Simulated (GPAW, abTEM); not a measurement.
## Does bonding show in the electron microscope? SnSe2 monolayer

Question: image and diffraction simulations usually add up neutral spherical atoms. How large is the error for a SnSe2 monolayer, in scanning-probe images and phase-contrast images?

The sheet lies in the middle of a cell with vacuum above and below. All numbers are calculated.

### 1. Relax the structure

The density hangs on the geometry, so the atoms and the in-plane cell are relaxed first, with the symmetry held. The cutoff is set higher than for the density because stress converges slowly with plane waves.

Settings: GPAW 26.7.0, PBE, 750 eV, 7×7×1 k-points, Fermi–Dirac width 0.05 eV, BFGS to 0.02 eV/Å.

```text
cell
1.0
     3.870000000    0.000000000    0.000000000
    -1.935000000    3.351518313    0.000000000
     0.000000000   -0.000000000   12.400000000
Sn Se
1 2
Direct
0.000000000 0.000000000 0.500000000
0.666666667 0.333333333 0.629032258
0.333333333 0.666666667 0.370967742
```

```console
$ OMP_NUM_THREADS=1 mpirun -n 4 gpaw python run.py > gpaw.log
```

```text
BFGS:    0      -12.070426        0.078378
BFGS:    1      -12.070664        0.066674
BFGS:    2      -12.071165        0.009138
cell  3.8639 3.8639 12.4000  90.00 90.00 120.00
volume 160.322 A^3, largest force 0.002 eV/A, largest stress 0.03 GPa
```

After 2 steps the area has changed by -0.3 % and the energy by -0.001 eV; the largest stress left is 0.03 GPa (averaged over the vacuum too). It took 32 s on 4 cores of Arm Neoverse N1 (shared host), peak memory 1.1 GiB.

Shortest distances after relaxation: Se–Sn 2.741 Å, Se–Se 3.864 Å, Sn–Sn 3.864 Å.

### 2. Density and charge transfer

Fast electrons feel the potential of the nuclei and of all the electrons, so the PAW density is rebuilt with its core regions. Subtracting spherical free atoms from the same code cancels the cores and leaves the deformation density Δρ, the part due to bonding.

Settings: PBE, 600 eV, 8×8×1 k-points, Fermi–Dirac width 0.05 eV; primitive cell of 3 atoms.

```console
$ OMP_NUM_THREADS=1 mpirun -n 4 gpaw python run.py > gpaw.log
```

```text
|iter:   1|       0s |  -12.304729 | +0.10 |       |
|iter:   2|       1s |  -12.253416 | -1.91 | -1.22 |
|iter:   3|       2s |  -12.079755 | -1.87 | -1.26 |
...
|iter:   8|       7s |  -12.072877c| -5.92 | -3.86 |
|iter:   9|       8s |  -12.072877c| -6.72 | -4.59c|
|iter:  10|       8s |  -12.072877c| -7.55c| -5.00c|
```

```text
grid (48, 48, 144)  electrons 118.000  moved by bonding 0.619 e
deformation density beyond 0.5 A of the nuclei: max 0.099, min -0.075 e/A^3
atom        x       y       z   Voronoi charge  moment
Sn1    0.0000  0.0000  0.5000      0.280       0.00
Se2    0.6667  0.3333  0.6285     -0.140       0.00
Se3    0.3333  0.6667  0.3715     -0.140       0.00
mean inner potential of superposed free atoms 7.566 V
total magnetic moment 0.000 muB
```

Deformation density in a plane through the shortest contact of the Sn atom at the origin, in 0.01 e/Å³ (clipped at ±99); x from -1.6 to 4.3 Å, y from 2.4 down to -2.4 Å:

```text
  2   7   4  -5   .  -2  -1  -1  -1   0   0   0   0   0   0   0
  0   3   3   2   3   3   1   0  -1   0   0   0   0   0   0   0
 -1   0   3   7  10   7   3   0  -1  -1  -1   0   0   0   0   0
  1   0   0   3   5   3   0   0   0   0  -1   0   0   0   0   0
  3   0  -3  -5  -3  -5  -4   0   2   1  -1   1   3   1   0   0
  7   3  -5   0   .   1  -6   2   7   4  -2   .   4   3   0   0
 10   5  -3   .   .   .  -3   4  10   4   .   .   .   1   0   0
  7   3  -5   0   .   0  -5   2   7   2  -5   .  -2  -1  -1  -1
  2   0  -3  -5  -3  -5  -4   0   3   3   3   5   4   1   0  -1
  0   0   0   3   5   3   0   0   0   3   7  10   7   2   0  -1
 -1   0   2   7  10   7   3   1   0   0   2   3   2   0   0   0
 -1   0   1   3   3   2   3   3   0  -5  -5  -3  -6  -4   1   3
 -1  -1  -1  -2   .  -5   3   7   3  -5   1   .   1  -5   4   8
```

Atoms in or within 0.15 Å of the plane: Sn (0.0, 0.0), Se (2.7, 0.0) Å. Dots mark points within about 0.45 Å of a nucleus; large values next to them are atomic features.

Se gains most (-0.14 e) and Sn loses most (+0.28 e), as electronegativity suggests. Such charges fall far short of formal ones, since overlapping free atoms already put density on their neighbours. Along the shortest contact from the Sn atom at the map's origin, Sn–Se at 2.74 Å, Δρ is +0.08 e/Å³ at the midpoint and highest, +0.10, 1.59 Å from Sn (points within 0.5 Å of a nucleus left out): a bond charge, the mark of covalency, pulled towards Se. Point values carry grid noise of about 0.01 e/Å³. The printed inner potential is divided by a volume that includes the vacuum. The run needed 10 iterations, 16 s.

### 3. The functional ladder

The same geometry is run with other functionals, to see whether the bonding signal is larger than the spread between approximations. Free atoms are LDA for LDA and PBE otherwise; meta-GGAs and hybrids keep PBE cores. Any other changed setting is in the row's label.

| run | q(Se) (e) | moved (e) | time |
| --- | --- | --- | --- |
| PBE | -0.140 | 0.619 | 16 s |
| LDA | -0.130 | 0.572 | 16 s |
| r2SCAN | -0.169 | 0.704 | 1.9 min |

The charge moved by bonding spans 0.572 to 0.704 e. Times are from shared hosts.

### 4. Scanning probe: integrated centre of mass and ABF

The integrated centre-of-mass signal follows the projected potential of a thin sample, so it responds to any shift of charge; annular bright field is given beside it. The probe is focused on the sheet.

Settings: abTEM 1.0.9, 60 kV, 4×2×1 cells, grid 112×98, 12 slices, atoms at rest, semi-angle 35 mrad, ABF 18–35 mrad, Gaussian source blur σ = 0.35 Å; iCOM in arbitrary units. Columns, named by their atoms per repeat: Sn (0.00, 0.00), Se (1.93, 1.12), void (3.22, 3.35) Å; 'void' is a point in the widest open channel.

```csv
column,"iCOM − void, atoms",bonded,change (%),"ABF, atoms (%)",bonded (%)
Sn,0.0247,0.0253,+2.1,69.00,68.98
Se,0.0159,0.0158,-0.8,70.36,70.36
```

Against the void, Se changes by -0.8 % and Sn by +2.1 %. The order follows the charges (means per atom -0.14 and +0.28 e): this fits screening by gained electrons and unscreening by lost ones, though Voronoi charges are only a rough guide. At these points the largest ABF change is 0.026 % of the beam. Time: 11 s.

### 5. Phase-contrast images through focus

Defocus sets how strongly, and with which sign, the lens passes each spatial frequency; bonding changes the potential mostly at the lowest ones. Defocus counts from the exit plane, 5.4 Å below the sheet's middle.

Settings: abTEM 1.0.9, 60 kV, 3×2×1 cells, grid 147×168, 12 slices, atoms at rest, Cs 2 μm, focal spread 20 Å, aperture 35 mrad; positive defocus is underfocus. Intensity relative to vacuum, independent atoms / with bonding. Columns, named by their atoms per repeat: Sn (0.00, 0.00), Se (1.93, 1.12), void (3.22, 3.35) Å; 'void' is a point in the widest open channel.

```
defocus (Å)             Sn             Se           void
       -200  1.416 / 1.422  1.378 / 1.377  0.801 / 0.800
       -130  0.848 / 0.855  0.693 / 0.689  1.129 / 1.129
         20  0.750 / 0.748  0.795 / 0.795  1.104 / 1.105
        130  1.320 / 1.311  1.483 / 1.490  0.781 / 0.781
        200  0.612 / 0.610  0.586 / 0.586  1.207 / 1.208
```

The largest change at any listed point, and its share of that image's contrast range (maximum minus minimum): 0.006 (1 %) at -200 Å, 0.007 (2 %) at -130 Å, 0.002 (1 %) at 20 Å, 0.009 (1 %) at 130 Å, 0.002 (0 %) at 200 Å.

### 6. Answer

Putting the DFT potential in place of independent atoms changes iCOM column contrast by -0.8 to +2.1 % and phase contrast by up to 2 % of its range. The shortest bond, Sn–Se, has Δρ = +0.08 e/Å³ at its midpoint, a covalent bond charge. Limits: the bonding term is static and added to Lobato atoms; no inelastic scattering.

[Outputs are excerpts: Python notices, other lines and further rows are left out; steps that failed or that the build refused (PBEsol, TPSS) are not shown.]

[Logs are printed without paths, hosts, clocks, repeated set-up lines and the standing remarks that a program may print on its own settings, such as how far it seeks lower states.]
